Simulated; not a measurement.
# A GaN/AlN heterostructure: alignment and tunnelling

Aim: the band alignment of GaN/AlN and what a thin layer of the second crystal passes. The lead is GaN zinc blende(001) and the layer set into it AlN zinc blende(001), on a common net of side 3.217 Å (+0.0 % and +3.4 % against typed lattice constants near PBE's). Layer spacings come from each crystal relaxed along the normal on that net, and the joins take bond lengths estimated from both crystals. The first steps treat the bulk crystals alone. A measured valence offset exists (0.60 eV, GaN higher) and is compared at the end.

Main program and level: unnamed code; PBE DFT, plane waves, PAW files, in the first sound run; inputs show where later runs differ.

This is a report of a sequence of runs, with most program output left out.

### 1. The starting structure

The structure is cubic, space group F-43m (No. 216). Conventional cell: a = 4.550 Å, b = 4.550 Å, c = 4.550 Å, α = 90.00°, β = 90.00°, γ = 90.00°. Ga has 4 N at 1.97 Å nearest. Nearest to N lie 4 Ga at 1.97 Å. Farther neighbours and most contacts between anions are not listed.

### 2. Relaxing along the normal, strain -0.0001, crystal GaN zinc blende(001)

The crystal is held to the common net and relaxed along the normal.

input.yaml

```yaml
crystal:
  lattice:
    - [3.217, 0.0, 0.0]
    - [0.0, 3.217, 0.0]
    - [0.0, 0.0, 4.5503324789]
  atoms:
    - { symbol: Ga, position: [0.0, 0.0, 0.0] }
    - { symbol: "N", position: [0.5, 0.0, 0.25] }
    - { symbol: Ga, position: [0.5, 0.5, 0.5] }
    - { symbol: "N", position: [0.0, 0.5, 0.75] }
kpoints:
  mp_grid: { grid: [8, 8, 6] }
scf:
  occupations: { method: fixed }
  max_iter: 120
hamiltonian:
  xc: pbe
output: {}
relax:
  f_tol: 0.01
  max_steps: 40
  cell: { fix: [a, b, angles] }
```

On the command line:

```bash
dft run input.yaml --threads 4 --pin off --max-ram 16384MiB --backend cpu --events-out ev --progress --plain --runs-dir out
```

Run time: 5.2 s. Hardware: 4 threads of Arm Neoverse V1, shared host; peak memory 0.39 GiB; 18 s of CPU time.

Little changed from the start: no atom moved by 0.005 Å and no cell edge by 0.1 %.

This step gave:

```yaml
free_energy: -8335.8157 eV
fermi_energy: 9.237 eV
pressure: -0.03600 GPa
```

### 3. Band edges, strain -0.0001, crystal GaN zinc blende(001)

The band edges of this cell are searched, off the mesh as well.

input.yaml: that of step 2 with these lines changed.

```diff
@@ -4,3 +4,3 @@
     - [0.0, 3.217, 0.0]
-    - [0.0, 0.0, 4.5503324789]
+    - [0.0, 0.0, 4.5473890525]
   atoms:
@@ -12,2 +12,3 @@
   mp_grid: { grid: [8, 8, 6] }
+  band_path: { path: [VBM, CBM], npoints: 24 }
 scf:
@@ -17,6 +18,7 @@
   xc: pbe
-output: {}
-relax:
-  f_tol: 0.01
-  max_steps: 40
-  cell: { fix: [a, b, angles] }
+output:
+  eigenvalues: true
+checkpoint:
+  write: GaN.run
+  compress: false
+  write_wavefunctions: false
```

Elapsed: 3.7 s, on 4 threads; peak memory 0.37 GiB.

Numbers from this step:

```
free energy         : -8335.8156 eV
Fermi energy        : 9.236 eV
gap on the k-mesh   : 1.538 eV
gap on path         : 1.538 eV, by band count; negative where bands overlap
edge places on path : 0, 0 1/A along the path
```

Levels at VBM (eV): -6.01, -2.61, -2.61, 0.00, 0.00, 0.00, 1.54, 3.34, 6.49.

The searched edges give 1.54 eV, as on the mesh.

### 4. Relaxing along the normal, strain 0.034, crystal AlN zinc blende(001)

System of this step: AlN. It takes space group I-4m2 (No. 119, tetragonal). The conventional cell has a = 3.217 Å, b = 3.217 Å, c = 4.295 Å, α = 90.00°, β = 90.00°, γ = 90.00°. Nearest to Al lie 4 N at 1.93 Å. Nearest to N lie 4 Al at 1.93 Å. Farther neighbours and most contacts between anions are not listed.

input.yaml

```yaml
crystal:
  lattice:
    - [3.217, 0.0, 0.0]
    - [0.0, 3.217, 0.0]
    - [0.0, 0.0, 4.2953324789]
  atoms:
    - { symbol: Al, position: [0.0, 0.0, 0.0] }
    - { symbol: "N", position: [0.5, 0.0, 0.25] }
    - { symbol: Al, position: [0.5, 0.5, 0.5] }
    - { symbol: "N", position: [0.0, 0.5, 0.75] }
kpoints:
  mp_grid: { grid: [8, 8, 6] }
scf:
  occupations: { method: fixed }
  max_iter: 120
hamiltonian:
  xc: pbe
output: {}
relax:
  f_tol: 0.01
  max_steps: 40
  cell: { fix: [a, b, angles] }
```

The job ended after 4.5 s (4 threads; peak memory 0.34 GiB).

The steps of the relaxation:

| step | energy less that of the first step (eV) | largest force component (eV/Å) | pressure (GPa) | volume (Å³) |
| --- | --- | --- | --- | --- |
| 1 | 0.0000 | 0.0000 | -7.45 | 44.45 |
| 2 | -0.0056 | 0.0000 | -6.24 | 44.12 |
| 3 | -0.0076 | 0.0000 | -5.23 | 43.85 |
| 4* | -0.0060 | 0.0000 | -5.29 | 43.85 |
| 5 | -0.0061 | 0.0000 | -5.21 | 43.83 |
| 6* | -0.0060 | 0.0000 | -5.21 | 43.83 |

Relaxation steps marked * repeat the geometry before them on a plane-wave basis chosen anew for their cell, so energy and pressure can jump there.

Forces are held to the 16 operations that the run works with; a distortion that breaks them can't arise in this run.

| conventional cell, symmetrised | before | after | change |
| --- | --- | --- | --- |
| a (Å) | 3.217 | 3.217 | +0.0 % |
| b (Å) | 3.217 | 3.217 | +0.0 % |
| c (Å) | 4.295 | 4.235 | -1.4 % |
| volume (Å³/atom) | 11.11 | 10.96 | -1.4 % |

Final coordinates:

```cif
data_structure
_symmetry_space_group_name_H-M 'P 1'
_symmetry_Int_Tables_number 1
_cell_length_a 3.2170
_cell_length_b 3.2170
_cell_length_c 4.2348
_cell_angle_alpha 90.000
_cell_angle_beta 90.000
_cell_angle_gamma 90.000
_cell_volume 43.83
loop_
_atom_site_label
_atom_site_type_symbol
_atom_site_fract_x
_atom_site_fract_y
_atom_site_fract_z
_atom_site_occupancy
Al1 Al 0.00000 0.00000 0.00000 1
N2 N 0.50000 0.00000 0.25000 1
Al3 Al 0.50000 0.50000 0.50000 1
N4 N 0.00000 0.50000 0.75000 1
```

This step gave:

* free energy: -1848.3496 eV
* Fermi energy: 6.646 eV
* pressure: -5.210 GPa

### 5. The bulk crystal and its band edges, strain 0.034, crystal AlN zinc blende(001)

The band edges of the next crystal.

input.yaml: that of step 4 with these lines changed.

```diff
@@ -4,3 +4,3 @@
     - [0.0, 3.217, 0.0]
-    - [0.0, 0.0, 4.2953324789]
+    - [0.0, 0.0, 4.2348286212]
   atoms:
@@ -12,2 +12,3 @@
   mp_grid: { grid: [8, 8, 6] }
+  band_path: { path: [VBM, CBM], npoints: 24 }
 scf:
@@ -17,6 +18,7 @@
   xc: pbe
-output: {}
-relax:
-  f_tol: 0.01
-  max_steps: 40
-  cell: { fix: [a, b, angles] }
+output:
+  eigenvalues: true
+checkpoint:
+  write: AlN.run
+  compress: false
+  write_wavefunctions: false
```

It took 2.2 s on 4 threads; peak memory 0.32 GiB.

This step gave:

- gap on the k-mesh: 2.964 eV
- gap on path: 2.964 eV, by band count; negative where bands overlap

Levels at VBM (eV): -4.48, -2.26, -2.26, -0.26, -0.26, 0.00, 2.96, 3.55, 7.39.

The searched edges give 2.96 eV, as on the mesh.

### 6. T(E) of the stack, stack GaN 16 / AlN 2, barrier thickness 2.17 Å

This step: PBE DFT, plane waves, PAW files; ballistic transmission by layer matching, the first crystal as both leads.

System of this step: GaN (16) / AlN (2). The cell holds 18 atoms: 8 Ga, 9 N and 1 Al. Cell: a = 3.217 Å, b = 3.217 Å, c = 20.435 Å, α = 85.5°, β = 85.5°, γ = 90.0°. Regions: 0: GaN, 16 atoms (8 Ga and 8 N); 1: AlN, 2 atoms (1 Al and 1 N). The structure's axis is c.

The layer is set into the first crystal, whose middle serves as both leads. T(E) is solved over a window about the lead's gap, at the wavevectors (0, 0).

input.yaml

```yaml
crystal:
  lattice:
    - [3.217, 0.0, 0.0]
    - [0.0, 3.217, 0.0]
    - [1.6085, 1.6085, 20.3078702485]
  atoms:
    - { symbol: Ga, position: [0.0, 0.0, 0.0] }
    - { symbol: "N", position: [0.4720096876, -0.0279903124, 0.0559806247] }
    - { symbol: Ga, position: [0.4440193753, 0.4440193753, 0.1119612494] }
    - { symbol: "N", position: [-0.0839709371, 0.4160290629, 0.1679418741] }
    - { symbol: Ga, position: [-0.1119612494, -0.1119612494, 0.2239224989] }
    - { symbol: "N", position: [0.3600484382, -0.1399515618, 0.2799031236] }
    - { symbol: Ga, position: [0.3320581259, 0.3320581259, 0.3358837483] }
    - { symbol: "N", position: [-0.1959321865, 0.3040678135, 0.391864373] }
    - { symbol: Ga, position: [-0.2239224989, -0.2239224989, 0.4478449977] }
    - { symbol: "N", position: [0.2480871888, -0.2519128112, 0.5038256224] }
    - { symbol: Ga, position: [0.2200968764, 0.2200968764, 0.5598062471] }
    - { symbol: "N", position: [-0.3078934359, 0.1921065641, 0.6157868719] }
    - { symbol: Ga, position: [-0.3358837483, -0.3358837483, 0.6717674966] }
    - { symbol: "N", position: [0.1361259394, -0.3638740606, 0.7277481213] }
    - { symbol: Ga, position: [0.108135627, 0.108135627, 0.783728746] }
    - { symbol: "N", position: [-0.4198546854, 0.0801453146, 0.8397093707] }
    - { symbol: Al, position: [-0.4466758072, -0.4466758072, 0.8933516144] }
    - { symbol: "N", position: [0.0272577678, -0.4727422322, 0.9454844645] }
kpoints:
  mp_grid: { grid: [8, 8, 1] }
scf:
  occupations: { method: fixed }
  max_iter: 120
hamiltonian:
  xc: pbe
output:
  eigenvalues: true
  transmission:
    leads: [[7, 9]]
    kpoints: [[0.0, 0.0]]
    e_range: [-1.5, 3.5]
    de: 0.06
  write_potential: true
  write_density: true
  volumetric_format: npy
```

It took 23 s on 4 threads; peak memory 1 GiB.

A gap read on the k-mesh alone can miss the band edges.

This step gave:

| Quantity | Value |
| --- | --- |
| free energy | -34267.4223 eV |
| Fermi energy | 8.984 eV |
| gap on the k-mesh | 1.712 eV |
| potential step in the lower lead | 1.4 meV |
| slowest decay in the lead, at its filling level | 0.1198 Å⁻¹ |

One spin. Transmission, mean over the listed wavevectors against energy, zero at the highest filled level on the SCF mesh:

| energy (eV) | transmission, mean over the listed wavevectors |
| --- | --- |
| -1.50 | 2.29 |
| -1.32 | 2.25 |
| -1.14 | 2.19 |
| -0.96 | 2.13 |
| -0.84 | 2.09 |
| -0.66 | 2.00 |
| -0.48 | 1.87 |
| -0.30 | 1.67 |
| -0.12 | 1.32 |
| 0.00 | 0.827 |
| 0.06 | 0 |
| 0.24 | 0 |
| 0.36 | 0 |
| 0.54 | 0 |
| 0.72 | 0 |
| 0.90 | 0 |
| 1.08 | 0 |
| 1.26 | 0 |
| 1.44 | 0 |
| 1.62 | 0.225 |
| 1.74 | 0.633 |
| 1.92 | 0.775 |
| 2.10 | 0.829 |
| 2.28 | 0.857 |
| 2.46 | 0.875 |
| 2.64 | 0.887 |
| 2.82 | 0.893 |
| 2.88 | 0.894 |
| 2.94 | 0.893 |
| 3.12 | 0.873 |
| 3.30 | 0.291 |
| 3.48 | 1.41 |

Lower lead, k parallel (0, 0); values up to 1.5 1/Å, a degenerate pair printed once or twice; energies at which all values exceed this have no row. The Im kz of the slowest decaying states by energy, zero at the highest filled level on the SCF mesh:

| energy (eV) | decay 1 (Å⁻¹) | decay 2 (Å⁻¹) | decay 3 (Å⁻¹) | decay 4 (Å⁻¹) |
| --- | --- | --- | --- | --- |
| -1.380 | 0.945 | - | - | - |
| -1.200 | 0.924 | - | - | - |
| -1.020 | 0.902 | - | - | - |
| -0.780 | 0.874 | - | - | - |
| -0.600 | 0.852 | - | - | - |
| -0.420 | 0.831 | - | - | - |
| -0.180 | 0.803 | - | - | - |
| 0.000 | 0.781 | - | - | - |
| 0.180 | 0.0650 | 0.168 | 0.168 | 0.760 |
| 0.420 | 0.102 | 0.282 | 0.282 | 0.731 |
| 0.600 | 0.115 | 0.339 | 0.339 | 0.708 |
| 0.780 | 0.120 | 0.385 | 0.385 | 0.685 |
| 1.020 | 0.116 | 0.434 | 0.434 | 0.654 |
| 1.200 | 0.105 | 0.466 | 0.466 | 0.630 |
| 1.380 | 0.0833 | 0.493 | 0.493 | 0.605 |
| 1.620 | 0.525 | 0.525 | 0.569 | 1.37 |
| 1.800 | 0.541 | 0.546 | 0.546 | 1.34 |
| 1.980 | 0.512 | 0.564 | 0.564 | 1.31 |
| 2.220 | 0.469 | 0.586 | 0.586 | 1.27 |
| 2.400 | 0.434 | 0.601 | 0.601 | 1.24 |
| 2.580 | 0.395 | 0.614 | 0.614 | 1.21 |
| 2.820 | 0.336 | 0.630 | 0.630 | 1.17 |
| 3.000 | 0.281 | 0.640 | 0.640 | 1.14 |
| 3.180 | 0.211 | 0.650 | 0.650 | 1.11 |
| 3.420 | 0.660 | 0.661 | 1.07 | - |

Lower lead, k parallel (0, 0). The Re kz of states that move upwards by energy, zero at the highest filled level on the SCF mesh:

| energy (eV) | channel 1 (Å⁻¹) | channel 2 (Å⁻¹) | channel 3 (Å⁻¹) |
| --- | --- | --- | --- |
| -1.380 | -0.692 | -0.692 | -0.333 |
| -1.200 | -0.630 | -0.630 | -0.301 |
| -1.020 | -0.569 | -0.569 | -0.269 |
| -0.780 | -0.487 | -0.487 | -0.225 |
| -0.600 | -0.422 | -0.422 | -0.191 |
| -0.420 | -0.353 | -0.353 | -0.156 |
| -0.180 | -0.242 | -0.242 | -0.103 |
| 0.000 | -0.117 | -0.117 | -0.0482 |
| 0.180 | - | - | - |
| 0.420 | - | - | - |
| 0.600 | - | - | - |
| 0.780 | - | - | - |
| 1.020 | - | - | - |
| 1.200 | - | - | - |
| 1.380 | - | - | - |
| 1.620 | 0.0283 | - | - |
| 1.800 | 0.0918 | - | - |
| 1.980 | 0.133 | - | - |
| 2.220 | 0.180 | - | - |
| 2.400 | 0.213 | - | - |
| 2.580 | 0.245 | - | - |
| 2.820 | 0.288 | - | - |
| 3.000 | 0.319 | - | - |
| 3.180 | 0.352 | - | - |
| 3.420 | -1.32 | 0.395 | - |

At the listed wavevectors the lead's channels close after -0.00 eV and open again at +1.62 eV (grid energies). At +1.82 eV, 0.2 eV over the upper of these grid energies, the mean transmission is 0.72, and at -0.20 eV it is 1.5. In the worse lead the potential repeats within 1.4 meV, which the program lets pass.

### 7. Transmission through the layer, stack GaN 16 / AlN 6, barrier thickness 6.4 Å

System of this step: GaN (16) / AlN (6). The cell holds 22 atoms: 8 Ga, 11 N and 3 Al. Its edges and angles: a = 3.217 Å, b = 3.217 Å, c = 24.648 Å, α = 86.3°, β = 86.3°, γ = 90.0°. Regions: 0: GaN, 16 atoms (8 Ga and 8 N); 1: AlN, 6 atoms (3 Al and 3 N). The structure's axis is c.

A thicker layer on the same net, with the same lead.

input.yaml

```yaml
crystal:
  lattice:
    - [3.217, 0.0, 0.0]
    - [0.0, 3.217, 0.0]
    - [1.6085, 1.6085, 24.5426988697]
  atoms:
    - { symbol: Ga, position: [0.0, 0.0, 0.0] }
    - { symbol: "N", position: [0.4768394, -0.0231606, 0.0463212] }
    - { symbol: Ga, position: [0.4536788, 0.4536788, 0.0926424] }
    - { symbol: "N", position: [-0.0694818, 0.4305182, 0.1389636] }
    - { symbol: Ga, position: [-0.0926424, -0.0926424, 0.1852848] }
    - { symbol: "N", position: [0.384197, -0.115803, 0.231606] }
    - { symbol: Ga, position: [0.3610364, 0.3610364, 0.2779272001] }
    - { symbol: "N", position: [-0.1621242, 0.3378758, 0.3242484001] }
    - { symbol: Ga, position: [-0.1852848, -0.1852848, 0.3705696001] }
    - { symbol: "N", position: [0.2915546, -0.2084454, 0.4168908001] }
    - { symbol: Ga, position: [0.268394, 0.268394, 0.4632120001] }
    - { symbol: "N", position: [-0.2547666001, 0.2452333999, 0.5095332001] }
    - { symbol: Ga, position: [-0.2779272001, -0.2779272001, 0.5558544001] }
    - { symbol: "N", position: [0.1989121999, -0.3010878001, 0.6021756001] }
    - { symbol: Ga, position: [0.1757515999, 0.1757515999, 0.6484968001] }
    - { symbol: "N", position: [-0.3474090001, 0.1525909999, 0.6948180001] }
    - { symbol: Al, position: [-0.3696021527, -0.3696021527, 0.7392043054] }
    - { symbol: "N", position: [0.108829169, -0.391170831, 0.7823416621] }
    - { symbol: Al, position: [0.0872604906, 0.0872604906, 0.8254790188] }
    - { symbol: "N", position: [-0.4343081877, 0.0656918123, 0.8686163755] }
    - { symbol: Al, position: [-0.4558768661, -0.4558768661, 0.9117537322] }
    - { symbol: "N", position: [0.0225544556, -0.4774455444, 0.9548910889] }
kpoints:
  mp_grid: { grid: [8, 8, 1] }
scf:
  occupations: { method: fixed }
  max_iter: 120
hamiltonian:
  xc: pbe
output:
  eigenvalues: true
  transmission:
    leads: [[7, 9]]
    kpoints: [[0.0, 0.0]]
    e_range: [-1.5, 3.5]
    de: 0.06
  write_potential: true
  write_density: true
  volumetric_format: npy
  elf: true
```

Elapsed: 36 s, on 4 threads; peak memory 1.2 GiB; 2.3 min of CPU time.

Numbers from this step:

```yaml
free_energy: -36115.7747 eV
fermi_energy: 8.676 eV
gap_on_the_k_mesh: 1.842 eV
potential_step_in_the_lower_lead: 1.5 meV
```

One spin. Table of transmission, mean over the listed wavevectors by energy, zero at the highest filled level on the SCF mesh:

| energy (eV) | transmission, mean over the listed wavevectors |
| --- | --- |
| -1.50 | 2.68 |
| -1.38 | 2.53 |
| -1.26 | 2.08 |
| -1.08 | 1.31 |
| -0.96 | 0.958 |
| -0.84 | 0.740 |
| -0.72 | 0.603 |
| -0.54 | 0.480 |
| -0.42 | 0.423 |
| -0.30 | 0.374 |
| -0.18 | 0.320 |
| 0.00 | 0.169 |
| 0.12 | 0 |
| 0.24 | 0 |
| 0.36 | 0 |
| 0.54 | 0 |
| 0.66 | 0 |
| 0.78 | 0 |
| 0.90 | 0 |
| 1.08 | 0 |
| 1.20 | 0 |
| 1.32 | 0 |
| 1.44 | 0 |
| 1.62 | 0.00238 |
| 1.74 | 0.0836 |
| 1.86 | 0.146 |
| 1.98 | 0.198 |
| 2.16 | 0.265 |
| 2.28 | 0.305 |
| 2.40 | 0.344 |
| 2.52 | 0.380 |
| 2.70 | 0.426 |
| 2.76 | 0.432 |
| 2.82 | 0.416 |
| 2.94 | 0.708 |
| 3.06 | 0.637 |
| 3.24 | 0.683 |
| 3.36 | 0.726 |
| 3.48 | 1.38 |

ELF in the ca plane at fractional y = 0.066, with atoms of Al and N within 0.2 Å of it. It is the smooth field of the valence electrons, not physical close to the nuclei.

Values, 5 rows by 16 columns, each cell a mean:
```
0.16 0.23 0.07 0.29 0.15 0.19 0.06 0.39 0.55 0.21 0.13 0.21 0.74 0.52 0.13 0.15
0.54 0.70 0.20 0.17 0.20 0.43 0.26 0.31 0.46 0.20 0.16 0.22 0.75 0.58 0.13 0.08
0.67 0.67 0.35 0.07 0.22 0.74 0.55 0.19 0.16 0.24 0.49 0.21 0.46 0.31 0.14 0.17
0.45 0.70 0.23 0.12 0.21 0.71 0.55 0.18 0.09 0.28 0.61 0.21 0.18 0.06 0.22 0.22
0.13 0.23 0.07 0.26 0.19 0.35 0.26 0.26 0.35 0.22 0.42 0.20 0.35 0.17 0.19 0.22
```
Columns run along c (16.0 Å, from fractional 0.00 to 0.65 of the cell), rows up along a (3.2 Å).

Valence density in the ca plane at fractional y = 0.066, with atoms of Al and N within 0.2 Å of it. It is the smooth field of the valence electrons, not physical close to the nuclei.

Ten steps, logarithmic in the rise over the least value, from '0' (0 e/Å³) to '9' (13 e/Å³), each cell a mean:
```
33211001123432100012233332000010122210000248
33320000134543210000135653200001234542100124
22211000134543210000135764210001246663100001
11111112223332100001235664210001246764200001
00122333322110001123333432100001245653100001
00123334532100001235763210000010123331000112
11122334432100001237984200000110001110000136
22111112222211001124653210000110001100001259
```
Columns run along c (16.0 Å, from fractional 0.35 to 1.00 of the cell), rows up along a (3.2 Å). Atoms in or near the plane, at fractional coordinates: Al at (0.83, 0.09), N at (0.87, 0.57).

Electrostatic potential energy in the ca plane at fractional y = 0.066, with atoms of Al and N within 0.2 Å of it. With pseudopotentials it is smooth inside the atoms' cores, unlike the true potential.

Values in eV, 5 rows by 16 columns, each cell a mean:
```
 -3   7  11   7   4   9  10   4   1  11  10  -2   0  11  11  -5
  1   8  11   6   0   8  11  10 -18   4  10   9 -11  -2  11   7
 11  11   3   4  11  11   9   3  -3   9  10   8 -11  -4  11  10
 12  10  -4  -4  12  13   4 -12   4  13   9  -4   0  11  11   2
  8  10   4   3  11  12   5 -12   3  13   8  -1  -1  12  11  -8
```
Columns run along c (16.0 Å, from fractional 0.35 to 1.00 of the cell; values clipped at the 3rd and 97th percentile), rows up along a (3.2 Å). Atoms in or near the plane, at fractional coordinates: Al at (0.83, 0.09), N at (0.87, 0.57).

At the listed wavevectors the lead's channels close after +0.06 eV and open again at +1.62 eV (grid energies). At +1.82 eV, 0.2 eV over the upper of these grid energies, the mean transmission is 0.13, and at -0.14 eV it is 0.30. In the worse lead the potential repeats within 1.5 meV, which the program lets pass.

[end of part 1 of 3]

[Logs are printed without paths, hosts, clocks, repeated set-up lines and the standing remarks that a program may print on its own settings, such as how far it seeks lower states.]

[Hosts, paths, dates, database ids (printed as entryN), source tags and the programs' standing remarks are cut or masked in the printed files.]
